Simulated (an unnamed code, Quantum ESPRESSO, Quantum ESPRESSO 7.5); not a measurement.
**Screening and band shifts of 2H-NbSSe, 1 layer**

How does 2H-NbSSe, 1 layer respond to a gate-like field without added charge?

Calculated with Quantum ESPRESSO 7.5; plane-wave DFT, PBE, GBRV ultrasoft pseudopotentials (geometry and cross-check by the unnamed code with PAW datasets; geometry under PBE).

## 1. Starting point

The cell holds 3 atoms: 1 Se, 1 Nb and 1 S. Cell: a = 3.405 Å, b = 3.405 Å, c = 20.463 Å, α = 90.0°, β = 90.0°, γ = 120.0°. It derives from NbSSe. Vacuum lies along c.

This sheet is a model structure: its symmetry is held, and its stability is not tested here.

This run has no spin polarisation although its electron count is odd. A spin-polarised state was not tried and may lie lower.

## 2. Geometry from the unnamed code

A relaxation in the unnamed code fixes the structure of this slab for the runs on it.

Input file input.yaml:

```yaml
crystal:
  lattice:
    - [3.405, 0.0, 0.0]
    - [-1.7025, 2.9488164999, 0.0]
    - [0.0, 0.0, 20.4627737684]
  atoms:
    - { symbol: Se, position: [0.3333333333, 0.6666666667, 0.4153884559] }
    - { symbol: Nb, position: [0.0, 0.0, 0.5055484242] }
    - { symbol: S, position: [0.3333333333, 0.6666666667, 0.5846115441] }
kpoints:
  mp_grid: { grid: [12, 12, 1] }
hamiltonian:
  xc: pbe
scf:
  occupations: { method: fermi_dirac, width: 0.05 }
  convergence: { dr2_threshold: 1.0e-08 }
efield:
  axis: 3
  dipole_correction: true
  ramp_position: 0.97
  ramp_width: 0.04
relax:
  f_tol: 0.01
  cell: { fix: [c, alpha, beta] }
output:
  write_potential: true
  write_density: true
  volumetric_format: npy
```

Run with:

```bash
$ dft run input.yaml --threads 4 --pin off --max-ram 8192MiB --backend cpu --events-out ev --progress --plain --runs-dir out
```

Numbers of over 12 decimals in the logs are rounded to 6 here.

The log of the run:

```text
Warning: relax.cell: scf.convergence.dr2_threshold = 1e-8 eV is looser than the 3e-10 eV advised for a relaxation that steers and ends on the stress (1e-10 eV for each atom of the cell: 3). What an SCF threshold leaves in a stress goes as its square root, and in the free energy as the threshold itself, and one threshold admits the most on a small cell: [figures from the program's tests cut] Set scf.convergence.dr2_threshold to 3e-10 eV or tighter. The threshold is an SCF's pass mark: one that does not reach it within its budget of iterations ends unconverged, or closes short of it on a stop that the run arms, and scf.convergence.dr2_threshold's page says what that costs each kind of run
Engine: dft, aarch64-unknown-linux-gnu
Pseudopotentials: kind: paw
Pseudopotential: Se, paw, valence charge 16, recommended cutoff 420 eV (normal), Se.paw
Pseudopotential: Nb, paw, valence charge 13, recommended cutoff 420 eV (normal), Nb.paw
Pseudopotential: S, paw, valence charge 6, recommended cutoff 420 eV (normal), S.paw
Functional definition: PBE
  parameter kappa = 0.804
  parameter beta = 0.066725
  exchange = pbe_x(kappa = kappa, mu = beta*pi^2/3)
  correlation = pbe_c(beta = beta)
Crystal: 3 atoms, lattice volume = 205.461 Å³
Basis set: ecut = 420 eV, 4017 PW (Γ), exchange–correlation on 48×48×288 points (8 copies of the dense FFT grid, shifted against one another)
Bands: 22, of which v1, the nominal top of the filled ones, is band 18 counted from 1 (17 counted from 0)
Symmetry: 6 space group operations
Space group: P3m1 (ITA 156), of the structure as read, at distance tolerance 5.9e-5 Å
k-points: 19 of 144 (time reversal used)
Non-local potential: Se, projectors of the file, l = 0: 2, l = 1: 2, l = 2: 3, l = 3: 1
Non-local potential: Nb, projectors of the file, l = 0: 3, l = 1: 2, l = 2: 2, l = 3: 1
Non-local potential: S, projectors of the file, l = 0: 2, l = 1: 2, l = 2: 2
PAW form: soft (Blöchl's): semilocal exchange-correlation on the pseudo side does not see the compensation charge
PAW one-centre angular grid: Se, 590 points (default); XC on 64 Gauss nodes
PAW one-centre angular grid: Nb, 590 points (default); XC on 64 Gauss nodes
PAW one-centre angular grid: S, 110 points (default); XC on 64 Gauss nodes
Initial density: superposition of atomic densities (neutral atoms: chi_scale 0, normalization atom), corrected by the library's trained network
Initial wavefunctions: pseudopotential atomic-orbital guess
Functional: x = pbe(κ = 0.804, μ = 0.219515), c = pbe(β = 0.066725)
SCF iter   1: F=—  HF=-10926.168947 eV  |F-HF|=—  |Δ(HF+E_count)|=         —  Δρ=4.39e-3  dr2=3.58e-1  ethr=1.77e-3  p=-0.055 e·Å  D=-4.87e-2 V/Å  ΔV_dip=1.00 eV  dr2_dipole=8.91e-2  V_vac-E_F(+/−)=5.81/4.81 eV  ⟨swp⟩=8.4  Hψ=2245  notcnv=0
efield: sawtooth ramp at fractional position 0.9700 (set: `efield.ramp_position`, or a place that a band, a saddle search or an elastic batch's reference lends), width 0.0400; the density the first Hamiltonian is built on has a dipole p = -0.055 e·Å; the dipole correction subtracts the counter field D = -4.87e-2 V/Å, which shifts the + side's vacuum level by +1.00 eV against the − side's; the planar-averaged density in the ramp window peaks in size at 2.2e-5 e/Å³
preconditioner: auto → LDOS  [metal: Δε(μ)=0.077 eV  Ē_g=7.501 eV  σ=0.050 eV  W_gap=0.36  n_scr=12 (ndim 8)  ℏωp=10.7 eV  f_vac=0.660  D(μ)=3.13/eV (n_scr^D=10)  β→1.0]
SCF iter   2: F=—  HF=-10926.154010 eV  |F-HF|=—  |Δ(HF+E_count)|=   1.49e-2  Δρ=3.12e-3  dr2=7.09e-2  ethr=1.02e-3  p=-0.004 e·Å  D=-3.28e-3 V/Å  ΔV_dip=0.07 eV  dr2_dipole=7.53e-3  V_vac-E_F(+/−)=5.90/5.83 eV  ⟨swp⟩=2.0  Hψ=697  notcnv=0
SCF iter   3: F=—  HF=-10926.143115 eV  |F-HF|=—  |Δ(HF+E_count)|=   1.09e-2  Δρ=8.50e-4  dr2=5.57e-3  ethr=2.03e-4  p=-0.024 e·Å  D=-2.11e-2 V/Å  ΔV_dip=0.43 eV  dr2_dipole=1.27e-3  V_vac-E_F(+/−)=5.88/5.45 eV  ⟨swp⟩=2.0  Hψ=626  notcnv=0
SCF iter   4: F=—  HF=-10926.143058 eV  |F-HF|=—  |Δ(HF+E_count)|=   5.64e-5  Δρ=2.77e-4  dr2=3.87e-4  ethr=1.59e-5  p=-0.021 e·Å  D=-1.88e-2 V/Å  ΔV_dip=0.39 eV  dr2_dipole=3.94e-5  V_vac-E_F(+/−)=5.87/5.48 eV  ⟨swp⟩=1.8  Hψ=539  notcnv=0
SCF iter   5: F=—  HF=-10926.143108 eV  |F-HF|=—  |Δ(HF+E_count)|=   4.95e-5  Δρ=9.92e-5  dr2=1.66e-5  ethr=1.11e-6  p=-0.021 e·Å  D=-1.89e-2 V/Å  ΔV_dip=0.39 eV  dr2_dipole=3.87e-7  V_vac-E_F(+/−)=5.87/5.48 eV  ⟨swp⟩=2.0  Hψ=572  notcnv=0
SCF iter   6: F=—  HF=-10926.143112 eV  |F-HF|=—  |Δ(HF+E_count)|=   4.27e-6  Δρ=3.61e-5  dr2=2.18e-6  ethr=4.73e-8  p=-0.021 e·Å  D=-1.88e-2 V/Å  ΔV_dip=0.39 eV  dr2_dipole=7.91e-8  V_vac-E_F(+/−)=5.87/5.48 eV  ⟨swp⟩=2.0  Hψ=639  notcnv=0
SCF iter   7: F=—  HF=-10926.143095 eV  |F-HF|=—  |Δ(HF+E_count)|=   1.74e-5  Δρ=1.02e-5  dr2=2.43e-7  ethr=6.24e-9  p=-0.021 e·Å  D=-1.89e-2 V/Å  ΔV_dip=0.39 eV  dr2_dipole=5.80e-9  V_vac-E_F(+/−)=5.87/5.48 eV  ⟨swp⟩=2.1  Hψ=569  notcnv=0
SCF iter   8: F=—  HF=-10926.143095 eV  |F-HF|=—  |Δ(HF+E_count)|=   3.62e-7  Δρ=3.39e-6  dr2=4.14e-8  ethr=6.93e-10  p=-0.021 e·Å  D=-1.89e-2 V/Å  ΔV_dip=0.39 eV  dr2_dipole=3.48e-9  V_vac-E_F(+/−)=5.87/5.48 eV  ⟨swp⟩=2.7  Hψ=812  notcnv=0
SCF iter   9: F=-10926.143095 eV  HF=-10926.143095 eV  |F-HF|=1.08e-8  |Δ(HF+E_count)|=   5.06e-8  Δρ=1.05e-6  dr2=4.53e-9  ethr=2.86e-11  p=-0.021 e·Å  D=-1.89e-2 V/Å  ΔV_dip=0.39 eV  dr2_dipole=5.22e-10  V_vac-E_F(+/−)=5.87/5.48 eV  ⟨swp⟩=9.3  Hψ=2701  notcnv=0
SCF 1 converged in 9 iterations: F = -10926.143095 eV  dr2 = 4.53e-9
  greatest PAW one-centre occupation: 1.000 electrons in one spin orbital (limit 2), on the Se atom at site 0 (counted from 0), in its partial waves of l = 2
relax step   1: F+E_penalty+E_count = -10926.14309499 eV  Δ(F+E_penalty+E_count) = +0.000e0 eV  max|allowed force component| = 1.488e0 eV/Å  Δτ_max = 0.0000 Å  P = -2.045 GPa  Ω = 205.461 Å³  fix = [c, alpha, beta]  reactions: c -3.979 GPa  (9 SCF iters, accepted)
Crystal: 3 atoms, lattice volume = 205.942 Å³
Basis set: ecut = 420 eV, 4053 PW (Γ), exchange–correlation on 48×48×288 points (8 copies of the dense FFT grid, shifted against one another)
Initial density: handed on by an earlier stage of this run
Initial wavefunctions: those handed on with the density
iter 1 solved again at ethr=5.94e-4 eV; its pass at ethr=3.10e-3 eV (dr2=2.08e-1 eV) is discarded
SCF iter   1: F=—  HF=-10926.259581 eV  |F-HF|=—  |Δ(HF+E_count)|=         —  Δρ=6.94e-3  dr2=2.15e-1  ethr=5.94e-4  p=-0.021 e·Å  D=-1.89e-2 V/Å  ΔV_dip=0.39 eV  dr2_dipole=9.66e-4  V_vac-E_F(+/−)=6.14/5.75 eV  ⟨swp⟩=1.6  Hψ=2523  notcnv=0
[...]
SCF iter   7: F=—  HF=-10926.314669 eV  |F-HF|=—  |Δ(HF+E_count)|=   2.05e-5  Δρ=5.83e-6  dr2=8.71e-8  ethr=4.28e-9  p=-0.015 e·Å  D=-1.29e-2 V/Å  ΔV_dip=0.26 eV  dr2_dipole=5.93e-9  V_vac-E_F(+/−)=5.87/5.61 eV  ⟨swp⟩=2.1  Hψ=539  notcnv=0
SCF iter   8: F=—  HF=-10926.314669 eV  |F-HF|=—  |Δ(HF+E_count)|=   1.24e-7  Δρ=2.37e-6  dr2=1.24e-8  ethr=2.86e-11  p=-0.015 e·Å  D=-1.29e-2 V/Å  ΔV_dip=0.26 eV  dr2_dipole=7.99e-10  V_vac-E_F(+/−)=5.87/5.61 eV  ⟨swp⟩=10.0  Hψ=2839  notcnv=0
SCF iter   9: F=-10926.314669 eV  HF=-10926.314669 eV  |F-HF|=1.16e-8  |Δ(HF+E_count)|=   3.12e-8  Δρ=8.09e-7  dr2=1.11e-9  ethr=2.86e-11  p=-0.015 e·Å  D=-1.29e-2 V/Å  ΔV_dip=0.26 eV  dr2_dipole=6.67e-12  V_vac-E_F(+/−)=5.87/5.61 eV  ⟨swp⟩=9.0  Hψ=2511  notcnv=0
SCF 3 converged in 9 iterations: F = -10926.314669 eV  dr2 = 1.11e-9
relax step   3: F+E_penalty+E_count = -10926.31466871 eV  Δ(F+E_penalty+E_count) = -9.030e-2 eV  max|allowed force component| = 2.155e-1 eV/Å  Δτ_max = 0.0885 Å  P = -0.261 GPa  Ω = 206.827 Å³  energy of the carried Pulay correction = -3.552e-5 eV  fix = [c, alpha, beta]  reactions: c -0.397 GPa  (9 SCF iters, accepted)
[...]
relax step   4: F+E_penalty+E_count = -10926.31668978 eV  Δ(F+E_penalty+E_count) = -2.021e-3 eV  max|allowed force component| = 6.475e-2 eV/Å  Δτ_max = 0.0092 Å  P = -0.038 GPa  Ω = 206.516 Å³  energy of the carried Pulay correction = -2.746e-5 eV  fix = [c, alpha, beta]  reactions: c -0.063 GPa  (7 SCF iters, accepted)
[...]
relax step   5: F+E_penalty+E_count = -10926.31685368 eV  Δ(F+E_penalty+E_count) = -1.639e-4 eV  max|allowed force component| = 6.305e-3 eV/Å  Δτ_max = 0.0032 Å  P = +0.006 GPa  Ω = 206.483 Å³  energy of the carried Pulay correction = -2.660e-5 eV  fix = [c, alpha, beta]  reactions: c +0.001 GPa  (6 SCF iters, accepted)
Initial wavefunctions: pseudopotential atomic-orbital guess (no wavefunctions were taken with the density)
iter 1 solved again at ethr=3.65e-7 eV; its pass at ethr=3.10e-3 eV (dr2=1.28e-4 eV) is discarded
SCF iter   1: F=—  HF=-10926.315572 eV  |F-HF|=—  |Δ(HF+E_count)|=         —  Δρ=9.08e-5  dr2=4.12e-7  ethr=3.65e-7  p=-0.013 e·Å  D=-1.12e-2 V/Å  ΔV_dip=0.23 eV  dr2_dipole=2.25e-8  V_vac-E_F(+/−)=5.85/5.62 eV  ⟨swp⟩=4.0  Hψ=3709  notcnv=0
efield: sawtooth ramp at fractional position 0.9700 (set: `efield.ramp_position`, or a place that a band, a saddle search or an elastic batch's reference lends), width 0.0400; the density the first Hamiltonian is built on has a dipole p = -0.013 e·Å; the dipole correction subtracts the counter field D = -1.12e-2 V/Å, which shifts the + side's vacuum level by +0.23 eV against the − side's; the planar-averaged density in the ramp window peaks in size at 7.4e-6 e/Å³
preconditioner: auto → LDOS  [metal: Δε(μ)=0.041 eV  Ē_g=7.825 eV  σ=0.050 eV  W_gap=0.20  n_scr=12 (ndim 8)  ℏωp=10.7 eV  f_vac=0.671  D(μ)=3.15/eV (n_scr^D=10)  β→1.0]
SCF iter   2: F=—  HF=-10926.316879 eV  |F-HF|=—  |Δ(HF+E_count)|=   1.31e-3  Δρ=2.76e-6  dr2=1.31e-7  ethr=1.18e-9  p=-0.013 e·Å  D=-1.11e-2 V/Å  ΔV_dip=0.23 eV  dr2_dipole=4.49e-8  V_vac-E_F(+/−)=5.85/5.62 eV  ⟨swp⟩=3.6  Hψ=920  notcnv=0
SCF iter   3: F=—  HF=-10926.316874 eV  |F-HF|=—  |Δ(HF+E_count)|=   4.50e-6  Δρ=2.49e-6  dr2=2.21e-8  ethr=3.76e-10  p=-0.013 e·Å  D=-1.12e-2 V/Å  ΔV_dip=0.23 eV  dr2_dipole=7.10e-10  V_vac-E_F(+/−)=5.85/5.62 eV  ⟨swp⟩=3.1  Hψ=805  notcnv=0
SCF iter   4: F=-10926.316879 eV  HF=-10926.316878 eV  |F-HF|=2.49e-7  |Δ(HF+E_count)|=   4.20e-6  Δρ=6.69e-7  dr2=1.21e-9  ethr=2.86e-11  p=-0.013 e·Å  D=-1.12e-2 V/Å  ΔV_dip=0.23 eV  dr2_dipole=1.52e-10  V_vac-E_F(+/−)=5.85/5.62 eV  ⟨swp⟩=12.2  Hψ=3028  notcnv=0
SCF 6 converged in 4 iterations: F = -10926.316879 eV  dr2 = 1.21e-9
relax step   6: F+E_penalty+E_count = -10926.31687866 eV  Δ(F+E_penalty+E_count) = -2.497e-5 eV  max|allowed force component| = 6.320e-3 eV/Å  Δτ_max = 0.0000 Å  P = +0.007 GPa  Ω = 206.483 Å³  fix = [c, alpha, beta]  reactions: c +0.001 GPa  stress off target by 9.64e-3 GPa on what of the cell is left free  SCF on the basis re-selected at this cell (its energy is not comparable with the rows above)  (4 SCF iters)
basis re-selected at this cell: Δ(F+E_penalty+E_count) = -2.497e-5 eV, ΔP = +0.000 GPa vs the last step (what re-selecting the basis moved, of the pressure what is left beyond the Pulay correction that the steps carried, after the strain that the cell walked since its last selection, with what the two solves' SCF thresholds leave and, on support functions, any second-order correction that the steps lacked; it is no m [...]
WARN: The input density's exchange-correlation potential varies sharply where the density is thin. Do not read a vacuum level from v_tot or v_xc, or from such a field of the output density. On a cell that repeats whose density bears no net charge and no dipole along the vacuum's axis use v_es (v_loc + v_h of the components); under efield.dipole_correction with no amplitude use v_es + v_field, which holds any external [...]
SCF converged after 4 iterations
Free energy (F): -10926.316879 eV
Harris-Foulkes:  -10926.316878 eV  (|F-HF|=2.49e-7)
Internal energy: -10926.291738 eV  (E = F + TS)
E sigma→0 (E₀):  -10926.304308 eV
Entropy (-TS):   -0.025141 eV (-8.380 meV/atom)
Fermi energy:    -0.990247 eV
Dipole field:    D = -0.011216 V/Å  (p = -0.012799 e·Å, saw-weighted, corrected)
Work function:   Φ+ = 5.8516 eV   Φ− = 5.6220 eV
Levels:          The Fermi level and band energies are counted from a zero that moves with the ramp; work functions are not
--- Per-component energies (eV) ---
  E_band       = -883.738244
  E_kinetic    = 618.582783
  E_local      = -26036.781563  (includes V_loc(G=0)·N_el)
  E_nonlocal   = -448.643947
  E_hartree    = 12637.174444
  E_xc         = -376.769852
  E_vxc        = -398.412235  (∫ρ·V_xc dr)
  E_paw        = -5584.490933  (= ΣΔE_a)
  E_vpaw       = 107.253663  (= ΣTr[D̂ρ^β])
  E_aug_tail   = -0.000580  (compensation charges beyond the density's cutoff)
  E_efield     = 0.000072  (sawtooth field / dipole correction)
  E_vefield    = -0.084188  (∫n·V_field dr)
  E_ewald      = 8264.637838
  E_smearing   = -0.025141  (= −TS)
  E_closure    = -0.000000  (closes the sum)
  Σ components = -10926.316879   (vs F -10926.316879, Δ=0.00e0)
--- Forces (eV/Å), atoms counted from 1 ---
  atom   1  Se     0.00000000    -0.00000000     0.00251244
  atom   2  Nb     0.00000000    -0.00000000    -0.00631803
  atom   3  S      0.00000000    -0.00000000     0.00381209
  max |Σ_I F_I| component: 6.50e-6 eV/Å
--- Stress (GPa, compression-positive) ---
        0.009639       0.000000       0.000000
        0.000000       0.009639       0.000000
        0.000000       0.000000       0.001051
  P = ⅓ Tr σ = 0.0068 GPa (0.068 kbar)
--- Band table (eV; the first three rows and the last of 19) ---
  k-point 0: bands = [... 14 lower, -2.4312, -1.8926, -1.8926, -0.1534, 1.9363, 1.9363, 2.1556, 2.1556]
  k-point 1: bands = [... 14 lower, -2.6391, -2.0034, -1.8491, -0.2386, 1.7665, 1.9817, 2.0499, 2.1213]
  k-point 2: bands = [... 14 lower, -3.1603, -2.1984, -1.8997, -0.5470, 1.4919, 1.8498, 1.9520, 2.5146]
  k-point 18: bands = [... 14 lower, -4.2102, -3.4681, -2.6329, -0.5088, 0.9594, 2.5955, 2.8169, 3.8000]
--- Relaxed structure (5 steps of the walk, 5 accepted, 1 SCFs on fresh bases) ---
  F+E_penalty+E_count = -10926.31687866 eV   max|allowed force component| = 6.320e-3 eV/Å   (the final SCF, on the basis selected at the relaxed cell)
  cell:  # Å, volume = 206.4829 Å³
    - [3.413458, 6.259907271730851e-19, 0]
    - [-1.706729, 2.956141, 0]
    - [0, 0, 20.4627737684]
  atoms:
    - { symbol: Se, position: [0.333333, 0.666667, 0.420987] }
    - { symbol: Nb, position: [0, -3.700743415524894e-17, 0.505628] }
    - { symbol: S, position: [0.333333, 0.666667, 0.578933] }
```

It took 9.6 s on 4 threads of Arm Neoverse V2, shared host; peak memory 0.52 GiB; 36 s of CPU time.

The steps of the relaxation:

```csv
step,energy less that of the first step (eV),largest force component (eV/Å),pressure (GPa),volume (Å³)
1,0.0000,1.4881,-2.04,205.46
2,-0.0813,1.5797,1.64,205.94
3,-0.1716,0.2155,-0.26,206.83
4,-0.1736,0.0647,-0.04,206.52
5,-0.1738,0.0063,0.01,206.48
6*,-0.1738,0.0063,0.01,206.48
```

Relaxation steps marked * repeat the geometry before them on a plane-wave basis chosen anew for their cell, so energy and pressure can jump there.

```csv
cell as run,before,after,change
a (Å),3.405,3.413,+0.2 %
b (Å),3.405,3.413,+0.2 %
```

The atoms that moved most (Å, along periodic axes as changes of fractional coordinates times the final cell, across vacuum about the mean position):

```csv
atom,dx,dy,dz,length
S3,0.000,0.000,-0.116,0.116
Se1,0.000,0.000,0.115,0.115
```

The relaxed structure:

```cif
data_structure
_symmetry_space_group_name_H-M 'P 1'
_symmetry_Int_Tables_number 1
_cell_length_a 3.4135
_cell_length_b 3.4135
_cell_length_c 20.4628
_cell_angle_alpha 90.000
_cell_angle_beta 90.000
_cell_angle_gamma 120.000
_cell_volume 206.48
loop_
_atom_site_label
_atom_site_type_symbol
_atom_site_fract_x
_atom_site_fract_y
_atom_site_fract_z
_atom_site_occupancy
Se1 Se 0.33333 0.66667 0.42099 1
Nb2 Nb 0.00000 0.00000 0.50563 1
S3 S 0.33333 0.66667 0.57893 1
```

Numbers from this step:

```
free energy                     : -10926.3169 eV
energy at zero smearing         : -10926.3043 eV
smearing term TS                : 0.02514 eV
Fermi energy                    : -0.9902 eV
symmetry operations             : 6
work function of the upper face : 5.852 eV
work function of the lower face : 5.622 eV
dipole along the normal         : -0.01280 e·Å
```

[end of part 1 of 6]

[Logs are printed without paths, hosts, clocks, repeated set-up lines and the standing remarks that a program may print on its own settings, such as how far it seeks lower states.]

[Hosts, paths, dates, database ids (printed as entryN), source tags and the programs' standing remarks are cut or masked in the printed files.]

[Maps of the electrostatic potential energy from the unnamed code leave out the sawtooth potential of an applied field or a dipole correction, so their vacuum need not be flat; planar profiles and work functions include it.]
